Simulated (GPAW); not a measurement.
# Core-hole calculation of the S K edge in zinc-blende (ZnS)₁₋ₓ(CdS)ₓ at x = 0.875, part 2 of 3

What does the S K edge look like in zinc-blende (ZnS)₁₋ₓ(CdS)ₓ at x = 0.875?

GPAW 26.7.0; X-ray absorption from dipole matrix elements to empty bands, plane-wave PAW PBE.

So far. Step 3 (Ground state of the crystal): The mesh shows a gap of 1.19 eV. The excited electron is kept all the same, so that all members of the series, with or without a gap, are treated alike.

**5. Spectrum with XCH, S atom 2**

The holes are 8.2 Å apart. In GPAW the data set carries the hole's charge, so charge=0 means a charged cell and charge=-1 a neutral one. The excited electron is kept in the cell, where it fills the lowest empty states and screens the hole. After the field has converged, empty bands are computed with the density fixed and the dipole matrix elements are summed.

The absorber has 1 Cd at 2.50 Å and 3 Cd at 2.51 Å (tetrahedral).

Contents of xas.py:

```python
import numpy as np
from ase import Atoms
from ase.parallel import parprint, paropen
from gpaw import GPAW, PW, FermiDirac, Mixer, MixerDif, setup_paths
from gpaw.test import gen
setup_paths.insert(0, '.')
gen('S', name='fch1s', xcname='PBE', corehole=(1, 0, 1), write_xml=True)
from gpaw.mpi import world
world.barrier()

atoms = Atoms('CdSCdSCdSZnSCdSCdSCdSCdS',
    cell=[[0, 5.76875, 5.76875],
     [5.76875, 0, 5.76875],
     [5.76875, 5.76875, 0]],
    scaled_positions=[[0.9991669, 0.9994643, 0.998556],
     [0.1239494, 0.1242807, 0.1255628],
     [0.0015717, 0.9973266, 0.502139],
     [0.1184852, 0.1439243, 0.6187027],
     [0.0022301, 0.5006494, 0.9979719],
     [0.1167226, 0.6190897, 0.1451726],
     [0.9998845, 0.4993238, 0.5005131],
     [0.1196644, 0.6175453, 0.6182973],
     [0.4987946, 0.9997627, 0.0008413],
     [0.6229247, 0.1258189, 0.1256099],
     [0.4987556, 0.9991377, 0.5021586],
     [0.6251053, 0.1253802, 0.6258384],
     [0.4967232, 0.5024583, 0.9994462],
     [0.6255297, 0.624869, 0.1247738],
     [0.4997284, 0.5019486, 0.5011661],
     [0.6445701, 0.6188876, 0.6192445]],
    pbc=True)
atoms.calc = calc = GPAW(legacy_gpaw=True, mode=PW(400, force_complex_dtype=True), xc='PBE', setups={1: 'fch1s'},
    kpts={'size': (3, 3, 3), 'gamma': True}, occupations=FermiDirac(0.04),
    charge=-1, mixer=Mixer(0.1, 5, 50), maxiter=150,
    convergence={'density': 0.0001, 'eigenstates': 1e-6}, txt='scf.txt')
energy = atoms.get_potential_energy() + calc.get_reference_energy()
ef = calc.get_fermi_level()
out = dict(energy=energy, fermi=ef, forces=atoms.get_forces().tolist())
parprint(f'all-electron energy {energy:.4f} eV, Fermi level {ef:.4f} eV')
ev = np.array([[calc.get_eigenvalues(k, s) for k in range(len(calc.get_ibz_k_points()))] for s in range(calc.get_number_of_spins())])
out['homo'], out['lumo'], out['counts'] = ev[ev < ef].max(), ev[ev > ef].min(), sorted(set((ev < ef).sum((0, 2)).tolist()))
out['filled'] = (ev[:, 0] < ef).sum(1).tolist()

from ase.units import Ha
from gpaw.xas import dipole_matrix_elements
nb = int(calc.get_number_of_electrons() / 2) + 196
top, nb = nb, nb + 8 + nb // 12
nscf = calc.fixed_density(kpts={'size': (4, 4, 4), 'gamma': True}, nbands=nb,
    convergence={'bands': top, 'eigenstates': 5e-3}, maxiter=60, txt='nscf.txt')
cell = atoms.cell.array
ops = [cell.T @ U.T @ np.linalg.inv(cell.T) for U in nscf.wfs.kd.symmetry.op_scc]
filled = [72]  # bands filled in the ground state, by spin
E = np.arange(-6, 30, 0.1)
fwhm = np.interp(E, [4, 25], [0.9, 3.5])
Y, X, zero, highest = 0, 0, 1e9, 1e9
for spin in range(nscf.get_number_of_spins()):
    wfs = nscf.wfs
    mine = wfs.bd.get_slice()  # this rank's bands
    A = dipole_matrix_elements(wfs.setups[1])
    eps = np.zeros((wfs.kd.nibzkpts, nb))
    d = np.zeros((3, A.shape[1], wfs.kd.nibzkpts, nb), complex)
    for kpt in wfs.kpt_u:
        if kpt.s == spin and 1 in kpt.P_ani:
            eps[kpt.k, mine] = kpt.eps_n * Ha
            d[:, :, kpt.k, mine] = (kpt.weight * wfs.nspins / 2) ** 0.5 * np.inner(A, kpt.P_ani[1])
    world.sum(eps)
    world.sum(d)
    T = np.einsum('amkn,bmkn->abkn', d, d.conj()).real
    T = sum(np.einsum('ai,ijkn,bj->abkn', R, T, R) for R in ops) / len(ops)
    empty = np.ones_like(eps, bool) & (np.arange(nb) >= filled[spin])
    zero, highest = min(zero, eps[empty].min()), min(highest, eps[:, top - 1].min())
    lines = [(eps, T, empty)] if spin == 0 else lines + [(eps, T, empty)]
for eps, T, empty in lines:
    f = np.einsum('aakn->akn', T).reshape(3, -1)
    x = eps.ravel() - zero
    w = np.interp(x, E, fwhm) / 2.35482
    g = np.exp(-0.5 * ((E[:, None] - x) / w) ** 2) / (w * (2 * np.pi) ** 0.5)
    Y = Y + (f * empty.ravel()) @ g.T
    X = X + (f * ~empty.ravel()) @ g.T
out.update(E=E.round(2).tolist(), xas=Y.tolist(), xes=X.tolist(), zero=zero, valid=highest - zero, nk=len(eps), nb=nb)
for i in range(0, len(E), 10):
    parprint(f'{E[i]:7.2f}', *(f'{v:10.3e}' for v in Y[:, i]))
import json
with paropen('out.json', 'w') as f:
    json.dump(out, f)
```

On the command line:

```sh
> OMP_NUM_THREADS=1 mpirun -n 4 gpaw python xas.py
```

Numbers of over 12 decimals in the logs are rounded to 6 here.

The program printed:

```text
Input parameters:
  charge: -1
  convergence: {density: 0.0001,
                eigenstates: 1e-06}
  kpts: {gamma: True,
         size: (3, 3, 3)}
  maxiter: 150
  mixer: {backend: pulay,
          beta: 0.1,
          method: separate,
          nmaxold: 5,
          weight: 50}
  mode: {ecut: 400.0,
         force_complex_dtype: True,
         name: pw}
  occupations: {fixmagmom: False,
                name: fermi-dirac,
                width: 0.04}
  setups: {1: fch1s}
  xc: PBE

Initialize ...

[... PAW data sets ...]

Reference energy: -1198439.968359  # eV

Spin-paired calculation

[... convergence settings ...]
Symmetries present (total): 1
  [... symmetry matrices ...]

27 k-points: 3 x 3 x 3 Monkhorst-Pack grid
14 k-points in the irreducible part of the Brillouin zone
       k-points in crystal coordinates                weights
   0:     0.00000000    0.00000000    0.00000000          1/27
   1:     0.00000000    0.00000000    0.33333333          2/27
   2:     0.00000000    0.33333333   -0.33333333          2/27
   3:     0.00000000    0.33333333    0.00000000          2/27
   4:     0.00000000    0.33333333    0.33333333          2/27
   5:     0.33333333   -0.33333333   -0.33333333          2/27
   6:     0.33333333   -0.33333333    0.00000000          2/27
   7:     0.33333333   -0.33333333    0.33333333          2/27
   8:     0.33333333    0.00000000   -0.33333333          2/27
   9:     0.33333333    0.00000000    0.00000000          2/27
          ...
  13:     0.33333333    0.33333333    0.33333333          2/27

Wave functions: Plane wave expansion
  Cutoff energy: 400.000 eV
  Number of coefficients (min, max): 6879, 6975
  Pulay-stress correction: 0.000000 eV/Ang^3 (de/decut=0.000000)
  Using FFTW library
  Wavefunction extrapolation:
    Improved wavefunction reuse through dual PAW basis

Occupation numbers: Fermi-Dirac:
  width: 0.0400  # eV

Eigensolver
   Davidson(niter=2)

Densities:
  Coarse grid: 40*40*40 grid
  Fine grid: 80*80*80 grid
  Total Charge: 0.000000

Density mixing:
  Method: separate
  Backend: pulay
  Linear mixing parameter: 0.1
  old densities: 5
  Width of damping distribution: 1.1
  Damping of long wavelength oscillations: 50

[... Hamiltonian set-up ...]
Number of atoms: 16
Number of atomic orbitals: 104
Number of bands in calculation: 91
Number of valence electrons: 145
Bands to converge: occupied

... initialized

Initializing position-dependent things.

Density initialized from atomic densities
Creating initial wave functions:
  91 bands from LCAO basis set

                                       Cd

                       Zn

                            Cd
                         S    Cd
                S  Cd
                     Cd
                  S
                          Cd
         S             S
                            Cd
               S
                S

       S

Atomic positions and initial magnetic moments

Positions:
   0 Cd    11.526080   11.524364   11.529604    ( 0.0000,  0.0000,  0.0000)
   1 S      1.441285    1.439374    1.431977    ( 0.0000,  0.0000,  0.0000)
   2 Cd     8.650042    2.905781    5.762395    ( 0.0000,  0.0000,  0.0000)
   3 S      4.399405    4.252653    1.513775    ( 0.0000,  0.0000,  0.0000)
   4 Cd     8.645172    5.769915    2.900986    ( 0.0000,  0.0000,  0.0000)
   5 S      4.408838    1.510808    4.244717    ( 0.0000,  0.0000,  0.0000)
   6 Zn     5.767809    8.655419    8.648558    ( 0.0000,  0.0000,  0.0000)
[...]
13 S      4.324502    4.328313    7.213238    ( 0.0000,  0.0000,  0.0000)
  14 Cd     5.786718    5.773910    5.778424    ( 0.0000,  0.0000,  0.0000)
  15 S      7.142475    7.290630    7.288572    ( 0.0000,  0.0000,  0.0000)

Unit cell:
           periodic     x           y           z      points  spacing
  1. axis:    yes    0.000000    5.768750    5.768750    40     0.1665
  2. axis:    yes    5.768750    0.000000    5.768750    40     0.1665
  3. axis:    yes    5.768750    5.768750    0.000000    40     0.1665

  Lengths:   8.158244   8.158244   8.158244
  Angles:   60.000000  60.000000  60.000000

Effective grid spacing dv^(1/3) = 0.1817

iter:   1   -67.146388
iter:   2   -64.620379   -1.15  -1.17
iter:   3   -60.795890   -0.98  -1.24
iter:   4   -60.769454   -2.33  -1.56
iter:   5   -60.705143   -2.96  -1.56
iter:   6   -60.698659c  -2.73  -1.67
iter:   7   -60.671609c  -3.08  -2.37
iter:   8   -60.665904c  -3.16  -2.72
iter:   9   -60.663271c  -3.65  -2.85
iter:  10   -60.662476c  -4.99  -3.10
iter:  11   -60.662367c  -5.45  -3.37
iter:  12   -60.662379c  -5.60  -3.45
iter:  13   -60.662394c  -5.63  -3.70
iter:  14   -60.662376c  -6.49c -3.94
iter:  15   -60.662372c  -6.46c -4.00c

Converged after 15 iterations.

Dipole moment: (-17.723880, -21.958330, -21.777305) |e|*Ang

Energy contributions relative to reference atoms: (reference = -1198439.968359)

Kinetic:       +178.835169
Potential:     -164.467668
External:        +0.000000
XC:             -76.377191
Entropy (-ST):   -0.010649
Local:           +1.352642
SIC:             +0.000000
--------------------------
Free energy:    -60.667697
Extrapolated:   -60.662372

Showing only first 2 kpts
 Kpt  Band  Eigenvalues  Occupancy
  0    70      3.66653    2.00000
  0    71      3.66708    2.00000
  0    72      4.65605    2.00000
  0    73      6.35712    0.06636

  1    70      3.44749    2.00000
  1    71      3.47231    2.00000
  1    72      5.77248    1.99997
[...]
Fermi level: 6.22224

No gap
No difference between direct/indirect transitions

Forces in eV/Ang:
  0 Cd   -0.66373   -0.56116   -0.57354
  1 S     0.02861   -0.02952   -0.03975
  2 Cd    0.57017    0.66315   -0.56481
  3 S     0.02338   -0.02183    0.06175
  4 Cd    0.58059   -0.56750    0.66585
  5 S     0.01167    0.05534   -0.00695
  6 Zn    0.05372   -0.04377   -0.04292
[...]
13 S    -0.00806    0.00481   -0.06045
 14 Cd    0.11480    0.04556    0.04465
 15 S    -0.00929    0.01424    0.01275
Scalar-relativistic atomic PBE calculation for S (Sulfur, Z=16)
Core hole in 1s state (1s occupation: 1.0)
450 radial gridpoints.
|------------------------------------------------|
|------------------------------------------------|
[... the atom generator's iteration count ...]

Energy contributions:
-------------------------
Kinetic:     +308.185547
XC:           -20.950884
Potential:   -594.586668
-------------------------
Total:       -307.352006

state      eigenvalue         ekin         rmax
-----------------------------------------------
1s^1.0 :   -94.934283   126.064227        0.062
2s^2.0 :    -9.388817    20.721762        0.372
2p^6.0 :    -7.534702    20.423216        0.303
3s^2.0 :    -1.143740     3.483173        1.293
3p^4.0 :    -0.718992     2.793039        1.390
-----------------------------------------------
(units: Bohr and Hartree)

Generating PAW setup
Kinetic energy of the core from tauc = 290.824512
Cutoffs:
rc(s)=1.840
rc(p)=1.850
rc(d)=1.700
rc(vbar)=1.720
rc(comp)=1.430
rc(nct)=1.850

Kinetic energy of the core states: 290.047046
Charge: 1.0
Core electrons: 9.0
Valence electrons: 6.0
Pseudo-core charge: 0.024184
Shape function alpha=4.890
Pseudo-electron charge 6.375793
state    eigenvalue         norm
--------------------------------
3s(2) :    -1.143740     1.241181
*s    :    -0.143740
3p(4) :    -0.718992     0.967312
*p    :     0.281008
*d    :     0.000000
--------------------------------

Diagonalizing with gridspacing h=0.050

state   all-electron     PAW
-------------------------------
3s:      -1.143740    -1.144551
3p:      -0.718992    -0.719674
*d:                   -0.150764
*f:                   -0.016520
-------------------------------
all-electron energy -1198500.6307 eV, Fermi level 6.2222 eV
[...]
27.00  2.794e-06  2.801e-06  2.802e-06
  28.00  2.572e-06  2.579e-06  2.580e-06
  29.00  2.435e-06  2.442e-06  2.441e-06
```

Run time: 9.4 min. Hardware: 4 MPI ranks of Arm Neoverse V2, shared host; peak memory 0.88 GiB; 37 min of CPU time.

The S K spectrum, S atom 2, excited-electron core hole (neutral cell) (energy from the bottom of the conduction band, which holds the excited electron; intensity scaled to a mean of 1 over the first 20 eV):

```
E (eV)  intensity
  -2.0       0.00
  -1.5       0.00
  -1.0       0.00
  -0.5       0.00
   0.0       0.01
   0.5       0.07
   1.0       0.20
   1.5       0.52
   2.0       1.02
   2.5       1.60
   3.0       2.08
   3.5       1.96
   4.0       1.71
   4.5       1.53
   5.0       1.17
   5.5       1.32
   6.0       1.79
   6.5       1.75
   7.0       1.37
   7.5       1.14
   8.0       0.98
   8.5       0.85
   9.0       0.78
   9.5       0.65
  10.0       0.48
  10.5       0.38
  11.0       0.42
  11.5       0.54
  12.0       0.69
  12.5       0.88
  13.0       1.07
  13.5       1.24
  14.0       1.33
  14.5       1.35
  15.0       1.30
  15.5       1.19
  16.0       1.05
  16.5       0.91
  17.0       0.80
  17.5       0.72
  18.0       0.67
  18.5       0.65
  19.0       0.66
  19.5       0.68
  20.0       0.72
  20.5       0.76
  21.0       0.79
  21.5       0.82
  22.0       0.86
  22.5       0.90
  23.0       0.97
  23.5       1.05
  24.0       1.13
  24.5       1.20
  25.0       1.26
  25.5       1.28
  26.0       1.27
  26.5       1.25
  27.0       1.20
  27.5       1.16
  28.0       1.11
  28.5       1.07
  29.0       1.05
  29.5       1.04
```

Main maxima below 24 eV (height): 3.2 eV (2.12), 6.2 eV (1.86) and 14.4 eV (1.36). A K edge sees empty p states on the absorber.

The total-energy difference is 2483.65 eV. One term is added: -16.94 eV, since the hole is spin-paired here and a spin-polarised one costs that much less in the free atom (computed apart). The photon energy is then 2466.71 eV. The functional leaves an error of a few eV in such absolute values.

**6. Cell without a hole, the energy reference**

The absorbing element, whose data set is made anew, changes for the next run, so it gets a reference energy of its own.

Contents of scf.py:

```python
import numpy as np
from ase import Atoms
from ase.parallel import parprint, paropen
from gpaw import GPAW, PW, FermiDirac, Mixer, MixerDif, setup_paths
from gpaw.test import gen
setup_paths.insert(0, '.')
gen('Zn', name='nch1s', xcname='PBE', corehole=(1, 0, 0), write_xml=True)
from gpaw.mpi import world
world.barrier()

atoms = Atoms('CdSCdSCdSZnSCdSCdSCdSCdS',
    cell=[[0, 5.76875, 5.76875],
     [5.76875, 0, 5.76875],
     [5.76875, 5.76875, 0]],
    scaled_positions=[[0.9991669, 0.9994643, 0.998556],
     [0.1239494, 0.1242807, 0.1255628],
     [0.0015717, 0.9973266, 0.502139],
     [0.1184852, 0.1439243, 0.6187027],
     [0.0022301, 0.5006494, 0.9979719],
     [0.1167226, 0.6190897, 0.1451726],
     [0.9998845, 0.4993238, 0.5005131],
     [0.1196644, 0.6175453, 0.6182973],
     [0.4987946, 0.9997627, 0.0008413],
     [0.6229247, 0.1258189, 0.1256099],
     [0.4987556, 0.9991377, 0.5021586],
     [0.6251053, 0.1253802, 0.6258384],
     [0.4967232, 0.5024583, 0.9994462],
     [0.6255297, 0.624869, 0.1247738],
     [0.4997284, 0.5019486, 0.5011661],
     [0.6445701, 0.6188876, 0.6192445]],
    pbc=True)
atoms.calc = calc = GPAW(legacy_gpaw=True, mode=PW(400, force_complex_dtype=True), xc='PBE', setups={6: 'nch1s'},
    kpts={'size': (3, 3, 3), 'gamma': True}, occupations=FermiDirac(0.02),
    charge=0, mixer=Mixer(0.1, 5, 50), maxiter=150,
    convergence={'density': 0.0001, 'eigenstates': 1e-6}, txt='scf.txt')
energy = atoms.get_potential_energy() + calc.get_reference_energy()
ef = calc.get_fermi_level()
out = dict(energy=energy, fermi=ef, forces=atoms.get_forces().tolist())
parprint(f'all-electron energy {energy:.4f} eV, Fermi level {ef:.4f} eV')
ev = np.array([[calc.get_eigenvalues(k, s) for k in range(len(calc.get_ibz_k_points()))] for s in range(calc.get_number_of_spins())])
out['homo'], out['lumo'], out['counts'] = ev[ev < ef].max(), ev[ev > ef].min(), sorted(set((ev < ef).sum((0, 2)).tolist()))
out['filled'] = (ev[:, 0] < ef).sum(1).tolist()
import json
with paropen('out.json', 'w') as f:
    json.dump(out, f)
```

On the command line:

```sh
> OMP_NUM_THREADS=1 mpirun -n 4 gpaw python scf.py
```

The program printed:

```text
Input parameters:
  convergence: {density: 0.0001,
                eigenstates: 1e-06}
  kpts: {gamma: True,
         size: (3, 3, 3)}
  maxiter: 150
  mixer: {backend: pulay,
          beta: 0.1,
          method: separate,
          nmaxold: 5,
          weight: 50}
  mode: {ecut: 400.0,
         force_complex_dtype: True,
         name: pw}
  occupations: {fixmagmom: False,
                name: fermi-dirac,
[...]
*s    :     0.780349
4p(0) :    -0.041035     1.007410
*p    :     0.958965
3d(10):    -0.372700     0.153765
*d    :     0.627300
--------------------------------

Diagonalizing with gridspacing h=0.050

state   all-electron     PAW
-------------------------------
4s:      -0.219651    -0.219820
4p:      -0.041035    -0.041071
3d:      -0.372700    -0.373322
*f:                    0.071886
-------------------------------
all-electron energy -1200984.2792 eV, Fermi level 4.1828 eV
[key lines of the parts left out:]
Converged after 15 iterations.
Dipole moment: (-17.460788, -21.742601, -21.562055) |e|*Ang
Free energy:    -50.164336
Fermi level: 4.18276
```

Run time: 80 s. Hardware: 4 MPI ranks; peak memory 0.37 GiB; 5.3 min of CPU time.

Reference energy: -1200984.279 eV with the cores included.

[end of part 2 of 3]

[Banner, clock and machine lines of the logs are left out without a mark of their own.]

[Logs are printed without paths, hosts, clocks, repeated set-up lines and the standing remarks that a program may print on its own settings, such as how far it seeks lower states.]

[Hosts, paths, dates, database ids (printed as entryN), source tags and the programs' standing remarks are cut or masked in the printed files.]

[Lists of maxima count a maximum above −3 eV only where it reaches 4 % of the highest in the window and stands out from its surroundings by 2 % of it (1.5 % where it reaches 55 %); shoulders and weaker maxima are passed over, and of the rest the first, up to two pre-edge ones and the few strongest are named.]
